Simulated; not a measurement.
Computed results, one entry a study.

### A hypothetical structure for CaMn2

The structure is trigonal, space group P-3m1 (No. 164). The conventional cell has a = 3.016 Å, b = 3.016 Å, c = 7.113 Å, α = 90.00°, β = 90.00°, γ = 120.00°. Nearest to Mn lie 9 Mn at 2.65 to 3.02 Å and 3 Ca at 3.09 Å. Ca has 6 Ca at 3.02 Å and 6 Mn at 3.09 Å nearest. Farther neighbours are not listed.

```yaml
method: DFT, PBEsol, plane-wave PAW, files of the set soft_1, scalar-relativistic, ferromagnetic start, cell and ions relaxed at zero pressure; PAW set soft_1
program: unnamed code
settings: cutoff 420 eV, 10×10×4 k-mesh, Fermi-Dirac occupations, smearing width 0.05 eV, collinear spin, PAW set soft 1, starting moments 4 4 0 μB
cost: 1 run, 17 s in all on 4 threads of Arm Neoverse V1, shared host (the runs of this entry)
notes: In doubt: warnings of the run leave room for a lower electronic state, so energies may not be the lowest and differences between runs may mislead. The run is spin-polarised, with a total moment of 7.05 μB a cell (absolute 7.50). The program’s warnings: other magnetic order. The program estimates, without running it, that another magnetic order lies lower than the one relaxed here.
space_group_relaxed: P-3m1
conventional_cell: a = 3.016, b = 3.016, c = 7.113 Å; α = 90.0°, β = 90.0°, γ = 120.0°
volume_per_atom: 18.67 Å³ (guess 19.63)
total_moment: 7.05 μB in the cell of 3 atoms
```

CaMn2 relaxes to P-3m1 with a = 3.016, b = 3.016 and c = 7.113 Å. The guessed volume was 5 % too large.

[Logs are printed without paths, hosts, clocks, repeated set-up lines and the standing remarks that a program may print on its own settings, such as how far it seeks lower states.]

[Hosts, paths, dates, database ids (printed as entryN), source tags and the programs' standing remarks are cut or masked in the printed files.]
